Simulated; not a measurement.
# Simulated STM of Pd(221), part 2 of 3

Wanted: filled- and empty-state images of Pd(221).

Plane-wave DFT, PBE, built-in PAW (the session's first sound run).

So far, work function, upper face (eV): step 2 (relaxation) 5.01.

### Step 3. Images and spectra

This step: plane-wave DFT, PBE, built-in PAW; Tersoff-Hamann images.

In the Tersoff-Hamann model the current follows the density of the states between the Fermi level and the bias, at the tip's place. That density is a faint tail, so the mesh is dense, empty bands are added and converged tightly, and narrow windows give the spectrum.

File input.yaml:

```yaml
crystal:
  lattice:
    - [2.75064538, 0.0, 0.0]
    - [0.0, 8.25193614, 0.0]
    - [0.0, 0.0, 25.4283333333]
  atoms:
    - { symbol: Pd, position: [0.5, 0.83333333, 0.3342727928] }
    - { symbol: Pd, position: [0.0, 0.11111111, 0.3597692862] }
    - { symbol: Pd, position: [0.5, 0.38888889, 0.3852657796] }
    - { symbol: Pd, position: [0.0, 0.66666667, 0.4107622731] }
    - { symbol: Pd, position: [0.5, 0.9448292629, 0.4386874812] }
    - { symbol: Pd, position: [0.0, 0.2259582042, 0.4645665859] }
    - { symbol: Pd, position: [0.5, 0.5068863267, 0.4896575332] }
    - { symbol: Pd, position: [0.0, 0.7812350389, 0.5176679489] }
    - { symbol: Pd, position: [0.5, 0.0600084102, 0.5424969754] }
    - { symbol: Pd, position: [0.0, 0.3423048571, 0.567576754] }
    - { symbol: Pd, position: [0.5, 0.6239269067, 0.5972968467] }
    - { symbol: Pd, position: [0.0, 0.8975483745, 0.6229780193] }
    - { symbol: Pd, position: [0.5, 0.1703876583, 0.6465671237] }
    - { symbol: Pd, position: [0.0, 0.4463035716, 0.6697295825] }
kpoints:
  mp_grid: { grid: [22, 8, 1] }
hamiltonian:
  xc: pbe
scf:
  occupations: { method: fermi_dirac, width: 0.05 }
  convergence: { dr2_threshold: 1.0e-09 }
  n_extra_bands: 28
efield:
  axis: 3
  dipole_correction: true
  ramp_position: 0.97
  ramp_width: 0.06
output:
  band_densities:
    - { e_range: [-0.2, 0] }
    - { e_range: [-0.7, 0] }
    - { e_range: [-1.5, 0] }
    - { e_range: [0, 0.2] }
    - { e_range: [0, 0.7] }
    - { e_range: [0, 1.5] }
    - { e_range: [-2.0, -1.8] }
    - { e_range: [-1.8, -1.6] }
    - { e_range: [-1.6, -1.4] }
    - { e_range: [-1.4, -1.2] }
    - { e_range: [-1.2, -1.0] }
    - { e_range: [-1.0, -0.8] }
    - { e_range: [-0.8, -0.6] }
    - { e_range: [-0.6, -0.4] }
    - { e_range: [-0.4, -0.2] }
    - { e_range: [0.2, 0.4] }
    - { e_range: [0.4, 0.6] }
    - { e_range: [0.6, 0.8] }
    - { e_range: [0.8, 1.0] }
    - { e_range: [1.0, 1.2] }
    - { e_range: [1.2, 1.4] }
    - { e_range: [1.4, 1.6] }
    - { e_range: [1.6, 1.8] }
    - { e_range: [1.8, 2.0] }
  band_residual_tolerance: 0.0001
  dos: { projected: true, e_range: [-5, 4] }
  write_potential: true
  write_density: true
  volumetric_format: npy
```

Launch:

```
> dft run input.yaml --threads 4 --pin off --max-ram 6144MiB --backend cpu --events-out ev --progress --plain --runs-dir out
```

Numbers of over 12 decimals in the logs are rounded to 6 here.

The log of the run:

```text
[...]
Crystal: 14 atoms, lattice volume = 577.176 Å³
Basis set: ecut = 420 eV, 11359 PW (Γ)
Bands: 154, of which v1, the nominal top of the filled ones, is band 126 counted from 1 (125 counted from 0)
Symmetry: 2 space group operations
[...]
k-points: 60 of 176 (time reversal used)
[...]
SCF iter   1: F=—  HF=-97615.807529 eV  |F-HF|=—  |Δ(HF+E_count)|=         —  Δρ=1.06e-2  dr2=4.03e0  ethr=1.77e-3  p=-0.003 e·Å  D=-1.00e-3 V/Å  ΔV_dip=0.03 eV  dr2_dipole=1.76e-2  V_vac-E_F(+/−)=4.77/4.74 eV  ⟨swp⟩=7.9  Hψ=40313  notcnv=0  defer=464
[...]
SCF iter  14: F=-97615.718101 eV  HF=-97615.718101 eV  |F-HF|=5.38e-10  |Δ(HF+E_count)|=  6.55e-10  Δρ=1.53e-7  dr2=2.68e-10  ethr=1.00e-12  p=-0.001 e·Å  D=-4.01e-4 V/Å  ΔV_dip=0.01 eV  dr2_dipole=2.02e-12  V_vac-E_F(+/−)=5.02/5.01 eV  ⟨swp⟩=21.0  Hψ=43937  notcnv=0
SCF 1 converged in 14 iterations: F = -97615.718101 eV  dr2 = 2.68e-10
[...]
WARN: The output density's exchange-correlation potential varies sharply where the density is thin. Do not read a vacuum level from v_tot or v_xc, or from such a field of the output density. On a cell that repeats whose density bears no net charge and no dipole along the vacuum's axis use v_es (v_loc + v_h of the components); under efield.dipole_correction with no amplitude use v_es + v_field, which holds any externa [...]
SCF converged after 14 iterations
Free energy (F): -97615.718101 eV
[...]
Internal energy: -97615.458070 eV  (E = F + TS)
E sigma→0 (E₀):  -97615.588086 eV
Entropy (-TS):   -0.260031 eV (-18.574 meV/atom)
Fermi energy:    3.844998 eV
Dipole field:    D = -0.000402 V/Å  (p = -0.001283 e·Å, saw-weighted, corrected)
Work function:   Φ+ = 5.0246 eV   Φ− = 5.0144 eV
[...]
--- Band table (eV; the first three rows and the last of 60) ---
  k-point 0: bands = [... 122 lower, 3.5276, 3.5566, 3.5621, 3.5998, 3.6831, 3.7507, 3.7888, 3.8598, ... 24 higher]
  k-point 1: bands = [... 122 lower, 3.5220, 3.5292, 3.6004, 3.6414, 3.6953, 3.8036, 3.8157, 3.8388, ... 24 higher]
  k-point 2: bands = [... 122 lower, 3.5837, 3.5842, 3.6277, 3.7473, 3.7831, 3.8129, 3.8588, 3.9140, ... 24 higher]
  k-point 59: bands = [... 122 lower, 4.0021, 4.0103, 4.1047, 4.1142, 6.2363, 6.2484, 6.3382, 6.3385, ... 24 higher]
--- Band densities, each state counted as filled ---
  window                                       electrons  max residual (eV)  cut levels
  e_range: [-0.2, 0]                            7.022727             3.5e-6           0
  e_range: [-0.7, 0]                           24.306818             3.5e-6           0
  e_range: [-1.5, 0]                           48.511364             3.5e-6           0
  e_range: [0, 0.2]                             5.409091             2.5e-5           0
  e_range: [0, 0.7]                             7.750000             4.5e-5           0
  e_range: [0, 1.5]                            10.750000             5.0e-5           0
  e_range: [-2, -1.8]                           5.784091             2.2e-6           0
  e_range: [-1.8, -1.6]                         5.238636             2.2e-6           0
  e_range: [-1.6, -1.4]                         6.477273             2.3e-6           0
  e_range: [-1.4, -1.2]                         6.295455             2.2e-6           0
  e_range: [-1.2, -1]                           5.068182             2.2e-6           0
  e_range: [-1, -0.8]                           6.556818             2.2e-6           0
  e_range: [-0.8, -0.6]                         5.977273             2.3e-6           0
  e_range: [-0.6, -0.4]                         6.681818             2.3e-6           0
  e_range: [-0.4, -0.2]                         7.568182             2.3e-6           0
  e_range: [0.2, 0.4]                           1.363636             3.0e-5           0
  e_range: [0.4, 0.6]                           0.613636             4.5e-5           0
  e_range: [0.6, 0.8]                           0.750000             5.0e-5           0
  e_range: [0.8, 1]                             0.761364             3.4e-5           0
  e_range: [1, 1.2]                             0.863636             3.4e-5           0
  e_range: [1.2, 1.4]                           0.579545             3.6e-5           0
  e_range: [1.4, 1.6]                           0.806818             2.0e-5           0
  e_range: [1.6, 1.8]                           0.875000             3.6e-5           0
  e_range: [1.8, 2]                             0.647727             4.0e-5           0
```

Run time: 5.3 min. Hardware: 4 threads of Arm Neoverse V1, shared host; peak memory 5.7 GiB; 21 min of CPU time.

Reading the cycles: dr2 is the Hartree energy of the density residual (eV), the measure of convergence; HF is the Harris–Foulkes estimate of the energy, which meets the free energy F at convergence.

Numbers from this step:

| Quantity | Value |
| --- | --- |
| energy at zero smearing | -97615.5881 eV |
| work function, upper face | 5.025 eV |
| dipole along the normal | -0.001283 e·Å |
| decay constant at -0.2 V | 1.230 Å⁻¹ |
| decay constant at -0.7 V | 1.264 Å⁻¹ |
| decay constant at -1.5 V | 1.294 Å⁻¹ |
| decay constant at +0.2 V | 1.224 Å⁻¹ |
| decay constant at +0.7 V | 1.140 Å⁻¹ |
| decay constant at +1.5 V | 1.089 Å⁻¹ |

Tip height over the top atom over a1 and a2. Constant current at the density 3.052e-04 e/Å^3, sample bias +0.7 V.

Ten even steps from '0' (1.58 Å) to '9' (2.94 Å), each cell a mean:
```
11111111111111111111
00000000000000000000
00000000000000000000
00000000000000000000
11100000000000000011
22222221111111222222
44444443333333444444
66666555555555556666
77777777777777777777
88888888888888888888
99999999988899999999
99999999999999999999
99999999999999999999
99999999999999999999
88888888888888888888
88888777777777778888
66666666666666666666
55555555555555555555
44444455555555544444
33333344444444433333
22222233333333322222
11111222222222221111
```
Columns: a1 from 0 to 0.95; rows upwards: a2 from 0 to 0.967.

Tip height over the top atom over a1 and a2. Constant current at the density 7.971e-04 e/Å^3, sample bias +1.5 V.

Ten even steps from '_' (1.72 Å) to '@' (2.89 Å), each cell a mean:
```
........................................
..............______________............
________________________________________
________________________________________
________________________________________
::::::..............................::::
======------------------------------====
++++++++++++++++++++++++++++++++++++++++
########################################
%%%%%%%%%%%%%%%%%%%%%%%%%%%%%%%%%%%%%%%%
@@@@@@@@@@@@@@@@@@%%%%%%@@@@@@@@@@@@@@@@
@@@@@@@@@@@@@@@@@@@@@@@@@@@@@@@@@@@@@@@@
@@@@@@@@@@@@@@@@@@@@@@@@@@@@@@@@@@@@@@@@
@@@@@@@@@@@@@@@@@@@@@@@@@@@@@@@@@@@@@@@@
@@@@%%%%%%%%%%%%%%%%%%%%%%%%%%%%%%%%%%@@
%%%%%%%%%%%%%%##############%%%%%%%%%%%%
########################################
****************************************
++++++++++++++++++++++++++++++++++++++++
========================================
----------------------------------------
::::::::::::::::::------::::::::::::::::
```
Columns: a1 from 0 to 0.95; rows upwards: a2 from 0 to 0.967.

Tip height over the top atom over a1 and a2. Constant current at the density 8.129e-06 e/Å^3, sample bias -0.7 V.

Ten even steps from '0' (3.39 Å) to '9' (4.30 Å), each cell a mean:
```
11111111111111111111
00000000000000000000
00000000000000000000
00000000000000000000
11111111111111111111
22222222222222222222
44444444444444444444
66666666666666666666
77777777777777777777
88888888888888888888
99999999999999999999
99999999999999999999
99999999999999999999
99999999999999999999
99999888888888889999
88888888888888888888
77777777777777777777
66666666666666666666
55555555555555555555
44444444444444444444
33333333333333333333
22222222222222222222
```
Columns: a1 from 0 to 0.95; rows upwards: a2 from 0 to 0.967.

Tip height over the top atom over a1 and a2. Constant current at the density 6.055e-04 e/Å^3, sample bias -1.5 V.

Ten even steps from '_' (1.66 Å) to '@' (2.88 Å), each cell a mean:
```
::::::::::::::::::::::::::::::::::::::::
........................................
..........______________________........
________________________________________
________________________________________
..................______................
----------------------------------------
++++++++++++++++++++++++++++++++++++++++
##################******################
%%%%%%%%%%%%%%%%%%%%%%%%%%%%%%%%%%%%%%%%
@@@@@@@@@@@@@@@@@@%%%%%%@@@@@@@@@@@@@@@@
@@@@@@@@@@@@@@@@@@@@@@@@@@@@@@@@@@@@@@@@
@@@@@@@@@@@@@@@@@@@@@@@@@@@@@@@@@@@@@@@@
@@@@@@@@@@@@@@@@@@@@@@@@@@@@@@@@@@@@@@@@
%%%%%%%%%%%%%%%%%%%%%%%%%%%%%%%%%%%%%%%%
%%%%%%##############################%%%%
########################################
****************************************
++++++++++++++++++++++++++++++++++++++++
============++++++++++++++++++==========
--------==========================------
----------------------------------------
```
Columns: a1 from 0 to 0.95; rows upwards: a2 from 0 to 0.967.

Density over a1 and a2. Constant height 4 Å over the top atom, sample bias -0.2 V.

Ten even steps from '0' (0.57 × 1e-6 e/Å³) to '9' (5.12 × 1e-6 e/Å³), each cell a mean:
```
00000000000000000000
00000000000000000000
00000000000000000000
00000000000000000000
00000000000000000000
11111111111111111111
22222222222222222222
44444433333333344444
66666555555555556666
88777777777777777778
99998888888888888999
99999998888888999999
99999888888888889999
88888777777777778888
66666666555556666666
44444444444444444444
33333333333333333333
22222222222222222222
11111111111111111111
00000000000000000000
00000000000000000000
00000000000000000000
```
Columns: a1 from 0 to 0.95; rows upwards: a2 from 0 to 0.967.

Local density of states 4 A over the top atom against energy, zero at the Fermi level; values in e/(Å³ eV):

```csv
energy (eV),mean over the cell,over Pd (atom 14)
-1.90,1.8e-6,3.1e-6
-1.70,2.7e-6,4.3e-6
-1.50,4.9e-6,1.0e-5
-1.30,5.2e-6,9.3e-6
-1.10,3.3e-6,6.7e-6
-0.90,9.1e-6,1.9e-5
-0.70,8.5e-6,1.9e-5
-0.50,1.3e-5,2.9e-5
-0.30,1.1e-5,2.4e-5
-0.10,1.1e-5,2.6e-5
0.10,9.6e-6,2.2e-5
0.30,1.5e-5,3.3e-5
0.50,1.8e-5,4.0e-5
0.70,2.1e-5,4.4e-5
0.90,3.4e-5,5.6e-5
1.10,2.8e-5,5.1e-5
1.30,2.4e-5,4.1e-5
1.50,3.8e-5,6.7e-5
1.70,4.6e-5,9.2e-5
1.90,9.2e-5,2.0e-4
```

States from 0 to 0.7 eV. Table of planar mean of the window's density by height over the top atom:

```csv
height over the top atom (Å),planar mean of the window's density (e/Å³)
1.50,0.00236
1.75,0.00145
2.00,8.7e-4
2.25,5.2e-4
2.50,3.1e-4
2.75,1.8e-4
3.00,1.0e-4
3.25,5.9e-5
3.50,3.4e-5
3.75,1.9e-5
4.00,1.1e-5
4.25,6.1e-6
4.50,3.4e-6
4.75,1.9e-6
5.00,1.1e-6
5.25,6.1e-7
5.50,3.4e-7
5.75,1.9e-7
6.00,1.1e-7
6.25,6.0e-8
6.50,3.4e-8
6.75,1.9e-8
```

Projected DOS per atom over height of the atomic layer and energy from the Fermi level. Layers: Pd Pd Pd Pd Pd Pd Pd Pd Pd Pd Pd Pd Pd Pd from below.

Values in states/eV, 22 rows by 14 columns, each cell a mean:
```
0.01 0.01 0.01 0.02 0.02 0.02 0.02 0.02 0.02 0.02 0.02 0.01 0.01 0.01
0.02 0.02 0.02 0.02 0.02 0.02 0.02 0.02 0.02 0.02 0.02 0.02 0.02 0.02
0.02 0.02 0.02 0.02 0.02 0.02 0.02 0.02 0.02 0.02 0.02 0.02 0.02 0.02
0.02 0.03 0.03 0.03 0.03 0.03 0.03 0.03 0.03 0.03 0.03 0.03 0.03 0.02
0.03 0.04 0.04 0.04 0.03 0.04 0.04 0.04 0.04 0.03 0.04 0.04 0.04 0.03
0.04 0.04 0.05 0.05 0.04 0.04 0.05 0.05 0.04 0.04 0.05 0.05 0.04 0.04
0.05 0.05 0.05 0.05 0.05 0.05 0.05 0.05 0.05 0.05 0.05 0.05 0.05 0.05
0.07 0.07 0.07 0.07 0.07 0.07 0.07 0.07 0.07 0.07 0.07 0.08 0.07 0.07
0.12 0.12 0.14 0.12 0.13 0.13 0.11 0.11 0.14 0.13 0.13 0.17 0.15 0.14
1.64 1.61 1.62 1.67 1.73 1.78 1.81 1.82 1.79 1.72 1.64 1.58 1.56 1.62
2.90 2.77 2.57 2.26 2.38 2.27 2.20 2.19 2.30 2.32 2.22 2.58 2.68 2.70
3.15 2.68 2.28 1.81 1.81 1.70 1.50 1.47 1.69 1.82 1.86 2.24 2.61 2.98
2.52 2.08 2.25 1.74 1.53 1.68 1.83 1.91 1.69 1.59 1.76 2.23 2.03 2.32
2.88 2.07 2.49 1.92 1.67 1.62 1.72 1.69 1.62 1.72 1.92 2.43 2.16 2.88
2.47 2.29 2.28 1.71 1.72 1.53 1.69 1.71 1.55 1.62 1.80 2.19 2.14 2.38
2.51 2.62 2.58 2.24 2.39 2.59 2.46 2.38 2.55 2.39 2.17 2.50 2.53 2.49
1.73 1.88 1.97 1.98 1.96 1.91 2.05 2.11 1.90 1.99 1.89 1.96 1.84 1.74
1.79 1.59 1.60 2.38 1.50 1.82 1.66 1.66 1.92 1.55 2.38 1.69 1.57 1.95
1.07 1.81 1.42 1.68 1.72 1.59 1.26 1.24 1.50 1.61 1.71 1.35 1.71 1.17
0.88 1.59 1.43 1.96 2.40 1.90 2.06 2.06 1.85 2.37 1.93 1.40 1.78 1.07
0.40 0.82 1.13 1.85 2.23 2.45 2.41 2.41 2.48 2.27 1.85 1.36 1.08 0.55
0.13 0.22 0.34 0.73 0.94 1.10 1.33 1.33 1.12 0.99 0.81 0.41 0.29 0.19
```
Columns: height of the atomic layer (Å) from 8.5 to 17.0 (not evenly spaced); rows upwards: energy from the Fermi level (eV) from -4.97 to 3.92.

Band density in the cb plane at fractional x = 0.000, with atoms of Pd within 0.2 Å of it.

Ten steps, logarithmic in the rise over the least value, from '0' (0.00 Å⁻³) to '9' (0.36 Å⁻³), each cell a mean:
```
00000011221001110000000025788631000000000000
00000111000000110012321037999752100000000000
00001111100000000245663136899752100000000000
00000111100111101478985215787642100000000000
00000111112344311589996313454321000000000000
00000111124677521479986201111110000000000000
00000010136898730257653100000000000000000000
00000000125899741123321001110011100000000000
00000000024777630000000011110122211000000000
00000000012444310000000011101355432100000000
00000000001111000111001111014788752100000000
00000000111100000110013432115899853100000000
00000000111110000000146776315899853100000000
00000000111100112210268998404677642100000000
00000000001101355641369998411344421000000000
00000001111003688862258886310011110000000000
00000122343114799973135553101100000000000000
00000235676313799973111211001110000000000000
00001257897412577652000000001110000000000000
00001257998511244321011000000000000000000000
00000146887410011100011000111100000000000000
00000124654200100000011002344310000000000000
```
Columns run along c (16.0 Å, from fractional 0.24 to 0.87 of the cell), rows up along b (8.3 Å). Atoms in or near the plane, at fractional coordinates: Pd at (0.36, 0.11), Pd at (0.41, 0.67), Pd at (0.46, 0.23), Pd at (0.52, 0.78), Pd at (0.57, 0.34), Pd at (0.62, 0.90), Pd at (0.67, 0.45).

Band density in the cb plane at fractional x = 0.000, with atoms of Pd within 0.2 Å of it.

Values in Å⁻³, 12 rows by 16 columns, each cell a mean:
```
0.0 0.0 0.0 0.0 0.0 0.0 0.0 0.0 0.0 0.5 0.5 0.0 0.0 0.0 0.0 0.0
0.0 0.0 0.0 0.0 0.0 0.0 0.1 0.3 0.0 0.5 0.7 0.0 0.0 0.0 0.0 0.0
0.0 0.0 0.0 0.0 0.1 0.0 0.3 0.8 0.1 0.1 0.1 0.0 0.0 0.0 0.0 0.0
0.0 0.0 0.0 0.1 0.7 0.2 0.1 0.3 0.0 0.0 0.0 0.0 0.0 0.0 0.0 0.0
0.0 0.0 0.0 0.1 0.6 0.1 0.0 0.0 0.0 0.0 0.0 0.0 0.0 0.0 0.0 0.0
0.0 0.0 0.0 0.0 0.1 0.0 0.0 0.0 0.0 0.0 0.2 0.4 0.0 0.0 0.0 0.0
0.0 0.0 0.0 0.0 0.0 0.0 0.0 0.0 0.2 0.0 0.5 1.0 0.1 0.0 0.0 0.0
0.0 0.0 0.0 0.0 0.0 0.0 0.0 0.1 0.8 0.2 0.2 0.4 0.0 0.0 0.0 0.0
0.0 0.0 0.0 0.0 0.0 0.4 0.4 0.1 0.5 0.1 0.0 0.0 0.0 0.0 0.0 0.0
0.0 0.0 0.2 0.3 0.0 0.5 0.5 0.0 0.0 0.0 0.0 0.0 0.0 0.0 0.0 0.0
0.0 0.0 0.4 1.0 0.1 0.1 0.1 0.0 0.0 0.0 0.0 0.0 0.0 0.0 0.0 0.0
0.0 0.0 0.1 0.4 0.0 0.0 0.0 0.0 0.0 0.0 0.0 0.0 0.0 0.0 0.0 0.0
```
Columns run along c (16.0 Å, from fractional 0.24 to 0.87 of the cell), rows up along b (8.3 Å). Atoms in or near the plane, at fractional coordinates: Pd at (0.36, 0.11), Pd at (0.41, 0.67), Pd at (0.46, 0.23), Pd at (0.52, 0.78), Pd at (0.57, 0.34), Pd at (0.62, 0.90), Pd at (0.67, 0.45).

Band density in the cb plane at fractional x = 0.000, with atoms of Pd within 0.2 Å of it.

Values in Å⁻³, 12 rows by 16 columns, each cell a mean:
```
0.0 0.0 0.0 0.0 0.0 0.0 0.0 0.0 0.0 1.0 1.0 0.1 0.0 0.0 0.0 0.0
0.0 0.0 0.0 0.0 0.0 0.0 0.2 0.6 0.1 1.0 1.3 0.1 0.0 0.0 0.0 0.0
0.0 0.0 0.1 0.0 0.3 0.1 0.5 1.5 0.2 0.1 0.2 0.0 0.0 0.0 0.0 0.0
0.0 0.0 0.0 0.2 1.5 0.5 0.2 0.6 0.1 0.0 0.0 0.0 0.0 0.0 0.0 0.0
0.0 0.0 0.0 0.2 1.1 0.3 0.0 0.0 0.0 0.0 0.0 0.1 0.0 0.0 0.0 0.0
0.0 0.0 0.0 0.0 0.1 0.0 0.0 0.0 0.0 0.0 0.3 0.8 0.1 0.0 0.0 0.0
0.0 0.0 0.0 0.0 0.0 0.0 0.0 0.0 0.4 0.1 0.9 1.9 0.2 0.0 0.0 0.0
0.0 0.0 0.0 0.0 0.0 0.1 0.1 0.1 1.4 0.4 0.3 0.8 0.1 0.0 0.0 0.0
0.0 0.0 0.0 0.1 0.0 0.8 0.7 0.1 0.9 0.2 0.0 0.0 0.0 0.0 0.0 0.0
0.0 0.0 0.3 0.6 0.1 0.9 1.0 0.0 0.1 0.0 0.0 0.0 0.0 0.0 0.0 0.0
0.0 0.0 0.8 1.9 0.2 0.2 0.2 0.0 0.0 0.0 0.0 0.0 0.0 0.0 0.0 0.0
0.0 0.0 0.3 0.8 0.1 0.0 0.0 0.0 0.0 0.1 0.1 0.0 0.0 0.0 0.0 0.0
```
Columns run along c (16.0 Å, from fractional 0.24 to 0.87 of the cell), rows up along b (8.3 Å). Atoms in or near the plane, at fractional coordinates: Pd at (0.36, 0.11), Pd at (0.41, 0.67), Pd at (0.46, 0.23), Pd at (0.52, 0.78), Pd at (0.57, 0.34), Pd at (0.62, 0.90), Pd at (0.67, 0.45).

By hand: a state at energy E under a flat barrier decays with κ = 0.512 √(barrier in eV) Å⁻¹. For the window at +0.2 V the mean barrier is 5.02 − (+0.10) = 4.92 eV, so κ = 1.14 Å⁻¹ for states at the zone centre; the fit gives 1.22 Å⁻¹. It is larger, as for states with momentum along the surface, which decay faster.

Over the biases and setpoints the corrugation runs from 0.82 to 1.4 Å.

(Continued in part 3 of 3.)

[Logs are printed without paths, hosts, clocks, repeated set-up lines and the standing remarks that a program may print on its own settings, such as how far it seeks lower states.]

[Hosts, paths, dates, database ids (printed as entryN), source tags and the programs' standing remarks are cut or masked in the printed files.]
